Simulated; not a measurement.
# How HfN (Fm-3m) expands on warming, part 2 of 3

Aim: the lattice, expansion, heat capacity and bulk modulus of HfN as it warms.

DFT PBEsol, scalar-relativistic, plane waves, PAW; PAW set soft_1.

So far. Step 2 (Probe on a coarse mesh): The start is under -1.6 GPa at this level and looks like a metal on this mesh.

The database entry behind the starting cell differs from later determinations by our own check (about 0.3 % short), so it need not match the best structure at ambient conditions.

## (4) Relaxing to small residual forces and stress

The relaxation is repeated with tighter thresholds on force and stress, since phonons are sensitive to what is left; a change of mesh or smearing in the input moves the cell too.

input.yaml reads:

```yaml
crystal:
  lattice:
    - [0.0, 2.2509464464, 2.2509464464]
    - [2.2509464464, 0.0, 2.2509464464]
    - [2.2509464464, 2.2509464464, 0.0]
  atoms:
    - { symbol: Hf, position: [0.0, 0.0, 0.0] }
    - { symbol: "N", position: [0.5, 0.5, 0.5] }
kpoints:
  mp_grid: { grid: [16, 16, 16] }
hamiltonian:
  xc: pbesol
  pseudopotentials: { kind: paw, paw: { folder: soft_1 }, xc_functional: pbe }
scf:
  occupations: { method: methfessel_paxton, width: 0.2 }
  lower_state_search: "off"
output:
  forces: true
  stress: true
  eigenvalues: true
  write_density: true
  write_potential: true
  elf: true
  volumetric_format: npy
relax:
  adjacent_minimum: "off"
  f_tol: 0.001
  max_steps: 60
  cell: { stress_tol: 0.01 }
```

Started as:

```console
> dft run input.yaml --threads 8 --pin off --max-ram 16384MiB --backend cpu --events-out ev --progress --plain --runs-dir out
```

Numbers of over 12 decimals in the logs are rounded to 6 here.

The log of the run:

```text
[...]
Crystal: 2 atoms, lattice volume = 22.810 Å³
Basis set: ecut = 420 eV, 459 PW (Γ), exchange–correlation on 48×48×48 points (8 copies of the dense FFT grid, shifted against one another)
Bands: 20, of which v1, the nominal top of the filled ones, is band 16 counted from 1 (15 counted from 0)
Symmetry: 48 space group operations
[...]
k-points: 145 of 4096
[...]
SCF iter   1: F=—  HF=-15981.050419 eV  |F-HF|=—  |Δ(HF+E_count)|=         —  Δρ=4.66e-2  dr2=2.53e-1  ethr=3.10e-3  ⟨swp⟩=4.8  Hψ=12351  notcnv=0
[...]
SCF iter   8: F=-15981.023137 eV  HF=-15981.023137 eV  |F-HF|=3.58e-8  |Δ(HF+E_count)|=   5.02e-7  S|Δr|=    0.00e0  Δρ=1.01e-5  dr2=2.15e-8  ethr=3.23e-10  ⟨swp⟩=12.2  Hψ=25210  notcnv=0
SCF 1 converged in 8 iterations: F = -15981.023137 eV  dr2 = 2.15e-8
[...]
relax step   1: F+E_penalty+E_count = -15981.02313711 eV  Δ(F+E_penalty+E_count) = +0.000e0 eV  max|allowed force component| = 5.588e-30 eV/Å  Δτ_max = 0.0000 Å  P = -0.051 GPa  Ω = 22.810 Å³  (8 SCF iters, dr2 threshold 1.00e-7 eV, accepted)
Crystal: 2 atoms, lattice volume = 22.804 Å³
[...]
SCF iter   4: F=-15981.023152 eV  HF=-15981.023152 eV  |F-HF|=2.30e-9  |Δ(HF+E_count)|=   4.67e-9  S|Δr|=    0.00e0  Δρ=3.15e-6  dr2=2.62e-9  ethr=2.06e-11  ⟨swp⟩=8.2  Hψ=18131  notcnv=0
SCF 2 converged in 4 iterations: F = -15981.023152 eV  dr2 = 2.62e-9
relax step   2: F+E_penalty+E_count = -15981.02315161 eV  Δ(F+E_penalty+E_count) = -1.450e-5 eV  max|allowed force component| = 3.550e-30 eV/Å  Δτ_max = 0.0000 Å  P = +0.026 GPa  Ω = 22.804 Å³  energy of the carried Pulay correction = +1.402e-5 eV  (4 SCF iters, dr2 threshold 6.38e-9 eV, accepted)
Crystal: 2 atoms, lattice volume = 22.806 Å³
[...]
SCF iter   2: F=-15981.023147 eV  HF=-15981.023147 eV  |F-HF|=2.11e-10  |Δ(HF+E_count)|=   3.25e-7  S|Δr|=    0.00e0  Δρ=2.05e-6  dr2=7.03e-10  ethr=5.30e-12  ⟨swp⟩=7.0  Hψ=20010  notcnv=0
SCF 3 converged in 2 iterations: F = -15981.023147 eV  dr2 = 7.03e-10
relax step   3: F+E_penalty+E_count = -15981.02314706 eV  Δ(F+E_penalty+E_count) = +4.554e-6 eV  max|allowed force component| = 3.366e-29 eV/Å  Δτ_max = 0.0000 Å  P = +0.000 GPa  Ω = 22.806 Å³  energy of the carried Pulay correction = +9.298e-6 eV  (2 SCF iters, dr2 threshold 1.64e-9 eV, accepted)
[...]
SCF iter   7: F=-15981.023147 eV  HF=-15981.023147 eV  |F-HF|=0.00e0  |Δ(HF+E_count)|=    0.00e0  S|Δr|=    0.00e0  Δρ=8.72e-9  dr2=1.59e-14  ethr=1.00e-12  ⟨swp⟩=5.2  Hψ=11856  notcnv=0
SCF 4 converged in 7 iterations: F = -15981.023147 eV  dr2 = 1.59e-14
relax step   4: F+E_penalty+E_count = -15981.02314706 eV  Δ(F+E_penalty+E_count) = -6.839e-10 eV  max|allowed force component| = 1.867e-29 eV/Å  Δτ_max = 0.0000 Å  P = -0.001 GPa  Ω = 22.806 Å³  stress off target by 6.99e-4 GPa  SCF on the basis re-selected at this cell (its energy is not comparable with the rows above)  (7 SCF iters)
basis re-selected at this cell: Δ(F+E_penalty+E_count) = -6.839e-10 eV, ΔP = -0.001 GPa vs the last step (what re-selecting the basis moved, of the pressure what is left beyond the Pulay correction that the steps carried, after the strain that the cell walked since its last selection, with what the two solves' SCF thresholds leave and, on support functions, any second-order correction that the steps lacked; it is no  [...]
SCF converged after 7 iterations
Stability not checked: this state was not tested for a lower state beside it, because cold or Methfessel-Paxton smearing, or corrected tetrahedra, fill the levels in a way that the test cannot read (fill_not_monotonic; see scf.lower_state_search)
Free energy (F): -15981.023147 eV
[...]
Internal energy: -15981.023137 eV  (E = F + TS)
E sigma→0 (E₀):  -15981.023145 eV
Entropy (-TS):   -0.000010 eV (-0.005 meV/atom)
Fermi energy:    22.253509 eV
[...]
--- Stress (GPa, compression-positive) ---
       -0.000699      -0.000000      -0.000000
        0.000000      -0.000699       0.000000
       -0.000000       0.000000      -0.000699
  P = ⅓ Tr σ = -0.0007 GPa (-0.007 kbar)
--- Band table (eV; the first three rows and the last of 145) ---
  k-point 0: bands = [... 12 lower, 19.3456, 19.3456, 19.3456, 21.8490, 21.8490, 21.8490, 24.1253, 24.1969]
  k-point 1: bands = [... 12 lower, 18.9244, 19.0928, 19.0928, 21.9782, 21.9902, 21.9902, 24.4178, 24.5138]
  k-point 2: bands = [... 12 lower, 17.9912, 18.5125, 18.5125, 22.1954, 22.3563, 22.3563, 25.1606, 25.3314]
  k-point 144: bands = [... 12 lower, 16.0784, 16.7556, 16.7556, 23.3966, 23.3966, 27.8742, 27.8955, 28.4717]
--- Relaxed structure (3 steps of the walk, 3 accepted, 1 SCFs on fresh bases) ---
[...]
cell:  # Å, volume = 22.8060 Å³
    - [0, 2.250815, 2.250815]
    - [2.250815, 0, 2.250815]
    - [2.250815, 2.250815, 0]
  atoms:
    - { symbol: Hf, position: [0, 0, 0] }
    - { symbol: N, position: [0.500000, 0.500000, 0.500000] }
```

Elapsed: 2.5 s, on 8 threads of Arm Neoverse V2, shared host; peak memory 0.39 GiB.

Little changed from the start: no atom moved by 0.005 Å and no cell edge by 0.1 %.

This step gave:

| Property | Result |
| --- | --- |
| pressure | -6.99e-4 GPa |
| volume per atom | 11.40 Å³/atom |

Valence density in the ac plane of the conventional cell at fractional y = 0.000, with atoms of Hf and N within 0.2 Å of it. It is the smooth field of the valence electrons, not physical close to the nuclei.

Ten steps, logarithmic in the rise over the least value, from '0' (0 e/Å³) to '9' (50 e/Å³), each cell a mean:
```
97311244320158
64100123210135
21000011100011
10000011000000
21000134210012
33101478620123
43212699841134
43201589731124
32101356410012
11000112100001
10000001000001
42100122100013
86201233310147
98411344321269
```
Columns run along a (4.5 Å), rows up along c (4.5 Å), edges of the conventional cell, whose origin can differ from the input's. Atoms in or near the plane, at fractional coordinates: Hf at (0.00, 0.00), Hf at (0.50, 0.50), N at (0.50, 0.00), N at (0.00, 0.50).

ELF in the ac plane of the conventional cell at fractional y = 0.000, with atoms of Hf and N within 0.2 Å of it. It is the smooth field of the valence electrons, not physical close to the nuclei.

Values, 14 rows by 14 columns, each cell a mean:
```
0.85 0.81 0.55 0.20 0.52 0.77 0.50 0.38 0.70 0.73 0.29 0.33 0.72 0.84
0.76 0.66 0.36 0.16 0.46 0.74 0.77 0.76 0.78 0.64 0.26 0.22 0.54 0.72
0.35 0.27 0.15 0.15 0.31 0.46 0.52 0.53 0.50 0.38 0.20 0.13 0.22 0.33
0.29 0.28 0.24 0.18 0.15 0.16 0.20 0.21 0.19 0.15 0.15 0.20 0.26 0.29
0.73 0.70 0.54 0.24 0.15 0.36 0.55 0.59 0.48 0.25 0.15 0.38 0.64 0.73
0.61 0.75 0.70 0.28 0.27 0.66 0.81 0.83 0.76 0.48 0.19 0.50 0.78 0.70
0.18 0.61 0.73 0.29 0.35 0.76 0.85 0.84 0.83 0.59 0.21 0.53 0.76 0.38
0.38 0.70 0.73 0.29 0.33 0.72 0.84 0.85 0.81 0.55 0.20 0.52 0.77 0.50
0.76 0.78 0.64 0.26 0.22 0.54 0.72 0.76 0.66 0.36 0.16 0.46 0.74 0.77
0.53 0.50 0.38 0.20 0.13 0.22 0.33 0.35 0.27 0.15 0.15 0.31 0.46 0.52
0.21 0.19 0.15 0.15 0.20 0.26 0.29 0.29 0.28 0.24 0.18 0.15 0.16 0.20
0.59 0.48 0.25 0.15 0.38 0.64 0.73 0.73 0.70 0.54 0.24 0.15 0.36 0.55
0.83 0.76 0.48 0.19 0.50 0.78 0.70 0.61 0.75 0.70 0.28 0.27 0.66 0.81
0.84 0.83 0.59 0.21 0.53 0.76 0.38 0.18 0.61 0.73 0.29 0.35 0.76 0.85
```
Columns run along a (4.5 Å), rows up along c (4.5 Å), edges of the conventional cell, whose origin can differ from the input's. Atoms in or near the plane, at fractional coordinates: Hf at (0.00, 0.00), Hf at (0.50, 0.50), N at (0.50, 0.00), N at (0.00, 0.50).

Electrostatic potential energy in the ac plane of the conventional cell at fractional y = 0.000, with atoms of Hf and N within 0.2 Å of it. With pseudopotentials it is smooth inside the atoms' cores, unlike the true potential.

Ten even steps from '0' (-29 eV) to '9' (20 eV), each cell a mean:
```
53479500289634
33689854799743
56899999999976
89999877899999
79998644579998
14996334358972
01785356447940
02896345347950
47997433368985
99999765689999
78999998999987
45799987999864
43589721499633
64479400178535
```
Columns run along a (4.5 Å; values clipped at the 3rd and 97th percentile), rows up along c (4.5 Å), edges of the conventional cell, whose origin can differ from the input's. Atoms in or near the plane, at fractional coordinates: Hf at (0.00, 0.00), Hf at (0.50, 0.50), N at (0.50, 0.00), N at (0.00, 0.50).

The residual pressure is -7.0e-4 GPa, small enough for phonons.

[end of part 2 of 3]

[Logs are printed without paths, hosts, clocks, repeated set-up lines and the standing remarks that a program may print on its own settings, such as how far it seeks lower states.]

[Hosts, paths, dates, database ids (printed as entryN), source tags and the programs' standing remarks are cut or masked in the printed files.]

[A step with changed settings may run another functional than the one named; its input shows which.]
